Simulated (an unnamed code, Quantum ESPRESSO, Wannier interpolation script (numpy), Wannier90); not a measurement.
# 2H MoBrI monolayer: Hall conductivities by two programs, part 2 of 2

The same cell of 2H MoBrI monolayer goes through two programs. Which numbers are robust?

unnamed code, and Quantum ESPRESSO with Wannier90; PBE, plane waves, spinors with spin–orbit coupling; Wannier interpolation.

So far. Step 7 (Berry-phase sums): On the meshes from coarse to fine the spin Hall component z:xy at 100 K reads -0.003, -0.002 and -0.002 (hbar/e) e²/h. The value is small.

## 8. The state with spin–orbit coupling, Quantum ESPRESSO

Level of this step: PBE plane-wave DFT on spinors with spin-orbit coupling, PseudoDojo norm-conserving fully relativistic potentials (Quantum ESPRESSO).

The second program starts from the same cell and the same pattern of moments (typed as fractions of the valence charge, somewhat larger).

Starting order: parallel moments, majority spin along (0.00, 0.00, 1.00).

Input file scf.in:

```
&control
  calculation = 'scf', prefix = 'w', outdir = './tmp', pseudo_dir = './pseudo'
/
&system
  ibrav = 0, nat = 3, ntyp = 3
  ecutwfc = 68
  occupations = 'smearing', smearing = 'fd', degauss = 0.003675
  nbnd = 39
  noncolin = .true., lspinorb = .true.
  starting_magnetization(1) = 0.214, angle1(1) = 0.0000, angle2(1) = 0.0000
/
&electrons
  conv_thr = 1e-09, mixing_beta = 0.4, mixing_mode = 'plain', electron_maxstep = 100
/
CELL_PARAMETERS angstrom
 3.73693711 -0.00000000 -0.00000000
 -1.86846855 3.23628247 -0.00000000
 -0.00000000 -0.00000000 16.67000000
ATOMIC_SPECIES
 Mo 1.0 Mo.upf
 Br 1.0 Br.upf
 I 1.0 I.upf
ATOMIC_POSITIONS crystal
 Mo 0.00000000 -0.00000000 0.49718571
 Br 0.33333333 0.66666667 0.60490405
 I 0.33333333 0.66666667 0.39791025
K_POINTS automatic
 7 7 1 0 0 0
```

On the command line:

```
> OMP_NUM_THREADS=1 mpirun -n 4 pw.x -nk 4 -in scf.in > scf.out
```

Log:

```text
[excerpt: banner, timings and solver notes left out]
Program PWSCF v.7.5 starts
     bravais-lattice index     =            0
     lattice parameter (alat)  =       7.0618  a.u.
     unit-cell volume          =    1360.4870 (a.u.)^3
     number of atoms/cell      =            3
     number of atomic types    =            3
     number of electrons       =        28.00
     number of Kohn-Sham states=           39
[...]
Called by *egterg:
     Called by h_psi:
     General routines
     Parallel routines
=------------------------------------------------------------------------------=
   JOB DONE.
=------------------------------------------------------------------------------=
=------------------------------------------------------------------------------=
   JOB DONE.
=------------------------------------------------------------------------------=
[key lines of the parts left out:]
total magnetization       =    -0.00    -0.00     2.00 Bohr mag/cell
!    total energy              =    -197.84800120 Ry
the Fermi energy is     1.5490 ev
convergence has been achieved in  13 iterations
```

Read from the output:

| Property | Result |
| --- | --- |
| Fermi energy | 1.549 eV |
| magnetization | 0, 0, 2 μB |
| absolute magnetization | 2.1 μB |

The run ends ferromagnetic, in the typed pattern.

## 9. Non-self-consistent run

This interface needs every point of a uniform mesh, without symmetry, and many empty states for the outer window.

Input file nscf.in:

```
&control
  calculation = 'nscf', prefix = 'w', outdir = './tmp', pseudo_dir = './pseudo', verbosity = 'low'
/
&system
  ibrav = 0, nat = 3, ntyp = 3
  ecutwfc = 68
  occupations = 'smearing', smearing = 'fd', degauss = 0.003675
  nbnd = 102
  noncolin = .true., lspinorb = .true.
  starting_magnetization(1) = 0.214, angle1(1) = 0.0000, angle2(1) = 0.0000
  nosym = .true., noinv = .true.
/
&electrons
  conv_thr = 1e-09, mixing_beta = 0.4, mixing_mode = 'plain', electron_maxstep = 100, diago_full_acc = .true.
/
CELL_PARAMETERS angstrom
 3.73693711 -0.00000000 -0.00000000
 -1.86846855 3.23628247 -0.00000000
 -0.00000000 -0.00000000 16.67000000
ATOMIC_SPECIES
 Mo 1.0 Mo.upf
 Br 1.0 Br.upf
 I 1.0 I.upf
ATOMIC_POSITIONS crystal
 Mo 0.00000000 -0.00000000 0.49718571
 Br 0.33333333 0.66666667 0.60490405
 I 0.33333333 0.66666667 0.39791025
K_POINTS crystal
16
 0.0000000000 0.0000000000 0.0000000000 0.06250000
 0.0000000000 0.2500000000 0.0000000000 0.06250000
 0.0000000000 0.5000000000 0.0000000000 0.06250000
 ... (the rest of the uniform mesh)
```

On the command line:

```
> OMP_NUM_THREADS=1 mpirun -n 4 pw.x -nk 4 -in nscf.in > nscf.out
```

Log:

```text
[excerpt: banner, timings and solver notes left out]
[banner, memory and clock lines left out]
     bravais-lattice index     =            0
     lattice parameter (alat)  =       7.0618  a.u.
     unit-cell volume          =    1360.4870 (a.u.)^3
     number of atoms/cell      =            3
     number of atomic types    =            3
     number of electrons       =        28.00
     number of Kohn-Sham states=          102
     kinetic-energy cutoff     =      68.0000  Ry
     charge density cutoff     =     272.0000  Ry
[...]
12.2719  12.3536  12.3865  12.4771  12.6790  12.7893  12.9144  13.0331
    13.3973  13.6047  14.3152  14.3937  15.2339  15.3838  15.5119  15.5543
    15.6061  15.7715  15.8662  15.9451  15.9990  16.0287  16.3747  16.4861
    16.8267  17.0501  17.4032  17.5442  17.7107  17.8363  18.0113  18.0822
    18.4715  18.6137  18.6894  18.8394  19.5112  19.6316
     the Fermi energy is     1.5229 ev
     (compare with:     1.5490 eV, computed in scf)
     XML data file, pseudopotentials, collected wavefunctions
```

## 10. The interface to Wannier90

Overlaps between neighbouring points give spreads and the position operator; the spin matrices serve the spin current.

Input file pw2wan.in:

```
&inputpp
  outdir = './tmp', prefix = 'w', seedname = 'w'
  write_mmn = .true., write_amn = .true., write_spn = .true., spn_formatted = .true.
/
```

On the command line:

```
> OMP_NUM_THREADS=1 mpirun -n 4 pw2wannier90.x -in pw2wan.in > pw2wannier90.out
```

Log:

```text
[excerpt: banner, timings and solver notes left out]
[banner, memory and clock lines left out]
     Reading nscf_save data
     ./tmp/w.save/
     IMPORTANT: XC functional enforced from input :
     Exchange-correlation= PBE
                           (   1   4   3   4   0   0   0)
     Any further DFT definition will be discarded
     Please, verify this is what you really want
     Reading collected, re-writing distributed wavefunctions
      Spin CASE ( non-collinear )
  Wannier mode is: standalone
  -----------------
  *** Reading nnkp
  -----------------
[...]
0.000000   -0.000000    2.217901  2  1  1    1.000000
[... cut ...]
  *** Compute  A projections
  Number of local k points =       16
  AMN calculated
  ---------------
  *** Compute  M
  ---------------
  Number of local k points =       16
  MMN calculated
  ------------------
  *** Compute  Spin
  ------------------
  Number of local k points =       16
  SPIN calculated
  *** Orbital terms are not computed
  *** SHC terms are not computed
  ----------------
  *** Write bands
  ----------------
  *** Plot info is not printed
  *** Parity info is not printed
  ------------
  *** Stop pp
  ------------
     Internal routines:
     Internal routines:
```

## 11. Wannier90

The subspace is chosen for smoothness across the zone with the frozen states kept; with no localisation steps the functions are the projections of the trial orbitals on that subspace.

Input file w.win:

```
num_wann = 28
num_bands = 94
exclude_bands = 1-8
dis_win_max = 18.61
dis_froz_max = 3.5
dis_num_iter = 100
dis_conv_tol = 1e-7
dis_mix_ratio = 0.8
num_iter = 0
conv_tol = 1e-6
conv_window = 4
num_print_cycles = 50
guiding_centres = true
spinors = true
spn_formatted = true
write_u_matrices = true
begin projections
f=0.000000,-0.000000,0.497186:s;d
f=0.333333,0.666667,0.604904:s;p
f=0.333333,0.666667,0.397910:s;p
end projections
begin unit_cell_cart
ang
 3.73693711 -0.00000000 -0.00000000
 -1.86846855 3.23628247 -0.00000000
 -0.00000000 -0.00000000 16.67000000
end unit_cell_cart
begin atoms_frac
Mo 0.00000000 -0.00000000 0.49718571
Br 0.33333333 0.66666667 0.60490405
I 0.33333333 0.66666667 0.39791025
end atoms_frac
mp_grid = 4 4 1
begin kpoints
 0.0000000000 0.0000000000 0.0000000000
 0.0000000000 0.2500000000 0.0000000000
 0.0000000000 0.5000000000 0.0000000000
 ... (the rest of the uniform mesh)
end kpoints
```

On the command line:

```
> OMP_NUM_THREADS=1 mpirun -n 4 wannier90.x w > wannier90.out
```

Log:

```text
[excerpt: banners, tables of k-points and intermediate centres left out]
                                    SYSTEM
                                    ------
                              Lattice Vectors (Ang)
                    a_1     3.736937  -0.000000  -0.000000
                    a_2    -1.868469   3.236282  -0.000000
                    a_3    -0.000000  -0.000000  16.670000
                   Unit Cell Volume:     201.60338  (Ang^3)
                        Reciprocal-Space Vectors (Ang^-1)
                    b_1     1.681373   0.970741   0.000000
[...]
 All done: wannier90 exiting
```

Wannier90's subspace iteration was stopped at its cap, which is common practice; the check of the interpolation is the first test of the model.

Numbers from this step:

- gauge-invariant spread: 35.41 Å²
- diagonal spread: 0.1777 Å²
- off-diagonal spread: 13.17 Å²
- total spread: 48.76 Å²

Interpolated by postw90 (geninterp) along a path through the zone, the model misses the run's bands near the Fermi energy by 26 meV r.m.s. (90 meV at most).

## 12. Berry-phase sums

The same sums are made on Wannier90's model.

A script takes Wannier90's subspace and gauge as they are, with no iterations of its own, and reads the exact spin matrices. Pairs of states closer than 0.02 eV are damped in the spin and orbital sums (the key broadening serves the optics alone). Meshes are rounded to multiples of the Wannier mesh, and the results are averaged over the point group, which imposes its zeros and equalities. The cell holds 16.7 Å along the normal, vacuum included. Logs give S/cm of that cell; tables and results give the sheet's conductance, and components with a current or field along the normal have no meaning. The axis is that of the majority spin, which the programs print as a positive magnetization.

Input file berry.in:

```
seed = w
model = wannier90
reduce_mesh = true
fermi_energy = 1.54903
temperature = 100
threads = 4
electrons = 20
moments = -0.000 0.000 1.555  -0.000 0.000 0.109  -0.000 0.000 -0.029
meshes = 52 52 1  108 108 1  160 160 1
outer_window = -15.2 18.61
frozen_window = -15.2 3.5
broadening = 0.05
plane = -0.5 -0.5 -0.0  1 0 0  0 1 0
plane_points = 61
node_window = 0.2
node_mesh = 14
```

On the command line:

```
> python berry.py berry.in
```

Log:

```text
Wannier interpolation of Berry-phase quantities

 bands 94, functions 28, k-points 16 (4 4 1), neighbours 8
 states in the outer window: 81 to 93; frozen: 26 to 27
 subspace: Omega_I = 35.4095 A^2 [...]; least singular value of the projections 1.96e-01; [...]; share on the trial orbitals 0.9191
 total spread 48.7604 A^2
   n      centre (A)                     spread (A^2)
   1    0.0000    0.0000    9.2852     3.0533
   2   -0.0001    0.0000    9.4221     2.5745
   3    0.0000    0.0000    8.2497     1.4715
   4    0.0000    0.0000    8.2186     1.7268
   5    0.0000   -0.0021    8.2482     1.4705
   6    0.0000   -0.0066    8.2356     1.6623
[...]
sums are averaged over 6 operations of the point group (3 with time reversal)
 Fermi level of the model for 20 electrons at 100 K: 1.6088 eV (+60 meV from the typed one)
 model ready after 1 s

 anomalous Hall conductivity at the Fermi level (S/cm)
   mesh            T = 0: yz          zx          xy    |  T: yz          zx          xy       seconds   points summed
   52   52    1          0.0         0.0        -3.6  |         0.0         0.0        -3.2       0.9      2704
  108  108    1          0.0         0.0        -3.5  |         0.0         0.0        -3.2       0.7      2176
  160  160    1          0.0         0.0        -3.6  |         0.0         0.0        -3.2       1.4      4592
 mesh 52 52 1: spin Hall z:xy x:yz y:zx      -0.8       1.8       1.0; orbital     143.7     -97.7     164.7; Nernst   0.000   0.000   0.008
 mesh 108 108 1: spin Hall z:xy x:yz y:zx      -0.8       1.8       1.0; orbital     143.7     -97.7     164.7; Nernst   0.000   0.000   0.008
 mesh 160 160 1: spin Hall z:xy x:yz y:zx      -0.8       1.8       1.0; orbital     143.6     -97.7     164.6; Nernst   0.000   0.000   0.008
 largest part removed by the averaging on the shifted mesh 52 52 1 (noise of model and mesh): ahc 0, shc 0, ohc 0

 at the Fermi level, T = 100 K: states below 20.000, density of states 1.212 /eV a cell
 anomalous Nernst conductivity yz zx xy (A/(m K)):     0.000     0.000     0.008
 plasma energies xx yy zz (eV):    0.321    0.321    0.000
 spin moment of the model (muB):    0.000    0.000    1.996
 orbital moment about the atoms (muB):   0.0000   0.0000  -0.0157
 spin Hall conductivity ((hbar/e) S/cm); rows current, columns field
   x         5.6        0.0        0.0
             0.0       -5.6        1.8
             0.0       -1.0        0.0
   y         0.0       -5.6       -1.8
            -5.6        0.0        0.0
             1.0        0.0        0.0
   z         0.0       -0.8        0.0
             0.8        0.0        0.0
             0.0        0.0        0.0
 orbital (atom-centred) Hall conductivity ((hbar/e) S/cm); rows current, columns field
   x       140.9        0.0        0.0
             0.0     -140.9      -97.7
             0.0     -164.6        0.0
   y         0.0     -140.9       97.7
          -140.9        0.0        0.0
           164.6        0.0        0.0
   z         0.0      143.6        0.0
          -143.6        0.0        0.0
             0.0        0.0        0.0
 Berry curvature dipole D_ab:   0.0000  -0.0003   0.0000   0.0003   0.0000   0.0000   0.0000   0.0000   0.0000

[...]
curvature map on 61 x 61 points: largest |Omega| x y z (A^2)        2.2        1.9       36.9

 touching points of neighbouring bands within 0.2 eV: 0 found (0 s; the search isn't exhaustive)
    k (fractional)              lower band  E-EF (eV)  Chern number

 done after 5 s
```

The job ended after 5.4 s (4 threads; peak memory 0.15 GiB).

Counting electrons on the dense mesh moves the Fermi energy by +60 meV from the typed one; the mesh and smearing of the self-consistent run and the miss of the model all enter. All sums of the script use the moved value.

The model follows the run's bands within 1.5 eV of the Fermi energy to 26 meV r.m.s. and 90 meV at worst, inside the 50 and 400 meV that were set as limits.

On the meshes from coarse to fine the Hall conductance at 100 K reads -0.014, -0.014 and -0.014 e²/h. The value is small.

On the meshes from coarse to fine the spin Hall component z:xy at 100 K reads -0.003, -0.003 and -0.003 (hbar/e) e²/h. The value is small.

## 13. The two chains compared

Potentials: norm-conserving in the unnamed code, norm-conserving in Quantum ESPRESSO (PseudoDojo in both, but not the same files for I). Cutoffs 870 and 925.2 eV, self-consistent meshes 7×7×1 and 7×7×1, smearing 0.05 and 0.05 eV.

```tsv
quantity	unnamed code	Quantum ESPRESSO
Hall conductivity, xy (e²/h)	-0.009	-0.014
Nernst conductivity, xy (nA/K)	0.008	0.013
spin Hall conductivity ((hbar/e) e²/h)	-0.002	-0.003
miss along the path near the Fermi energy, r.m.s. (eV)	0.03821	0.0258
```

The runs together. The anomalous Hall conductivity by shift of the Fermi energy, zero at the neutral filling:

```tsv
shift of the Fermi energy (eV)	unnamed code (e²/h)	Quantum ESPRESSO (e²/h)
-1.50	0.004	0.001
-1.40	0.003	0
-1.30	-0.019	-0.012
-1.20	-0.077	-0.063
-1.10	-0.084	-0.102
-1.00	-0.076	-0.093
-0.90	-0.079	-0.08
-0.80	-0.646	-0.437
-0.65	-1.16	-1.14
-0.55	-0.432	-0.396
-0.45	-0.72	-0.67
-0.35	-0.127	-0.176
-0.25	0.057	0.065
-0.15	0.011	0.015
-0.05	-0.019	-0.018
0.00	-0.009	-0.014
0.05	-0.184	-0.199
0.15	-0.764	-0.783
0.25	-0.714	-0.854
0.35	-0.121	-0.052
0.45	-0.303	-0.158
0.55	-0.186	-0.21
0.65	-0.49	-0.451
0.80	1.69	2.39
0.90	1.62	1.6
1.00	2.06	2.22
1.10	0.728	0.805
1.20	0.224	0.334
1.30	0.732	0.029
1.40	0.827	0.919
1.50	-0.166	0.045
```

## 14. Results

| Item | Value |
| --- | --- |
| Hall conductivity, xy, the unnamed code | -0.009 e²/h |
| Hall conductivity, xy, Quantum ESPRESSO | -0.014 e²/h |
| spin Hall conductivity, the unnamed code | -0.002 (hbar/e) e²/h |
| spin Hall conductivity, Quantum ESPRESSO | -0.003 (hbar/e) e²/h |
| direct gap above the lowest 28 bands | open |
| Chern numbers of the planes | 0 |

At the Fermi energy the Hall values are small in both programs, -0.009 and -0.014. All planes carry Chern number 0, so the filled bands give no quantised Hall current. But these bands overlap the next ones in energy by 0.03 eV, so the system conducts: the index belongs to the lowest 28 bands, and no quantised response follows. At the Fermi energy the spin Hall values are small in both programs, -0.002 and -0.003. A shift of the Fermi energy by ±0.1 eV moves the largest component of the unnamed-code model between -0.522 and -0.009 e²/h, so doping, disorder or another functional can change it much. The curve is so steep there that the model's miss of 38 meV alone stands for about 0.063 e²/h. Over the scan the two curves (xy) lie furthest apart at a shift of 1.30 eV (0.732 against 0.029), which is 29 % of the larger curve's peak. Both models are summed by one script on like meshes, so this tests the states and the Wannier functions, not the sum. The spin operators differ too: projected for the unnamed code, exact for Quantum ESPRESSO. The self-consistent runs give net moments of 1.99 and 2.00 μB a cell. In the results only the spin Hall component with the spin along the moments is given; where spin–orbit splittings are small, it also hangs on the damping of close pairs (0.02 eV here). Only the intrinsic part is computed; wherever there are carriers, scattering adds side-jump and skew parts of either sign. The typed magnetic state was kept; it was not shown to be the lowest, and a real sample may order otherwise. Without a Hubbard U, semilocal functionals describe the d shells of such compounds poorly.

[Logs and program files are shortened in this print: banners, set-up blocks, solver, clock and traceback lines can be left out without a mark of their own.]

[Logs are printed without paths, hosts, clocks, repeated set-up lines and the standing remarks that a program may print on its own settings, such as how far it seeks lower states.]

[Hosts, paths, dates, database ids (printed as entryN), source tags and the programs' standing remarks are cut or masked in the printed files.]

[Where a cell is said to come from a database of computed structures, the database is the Materials Project.]

[Lattice constants of own cells that a recipe calls measured were typed without a cited source.]
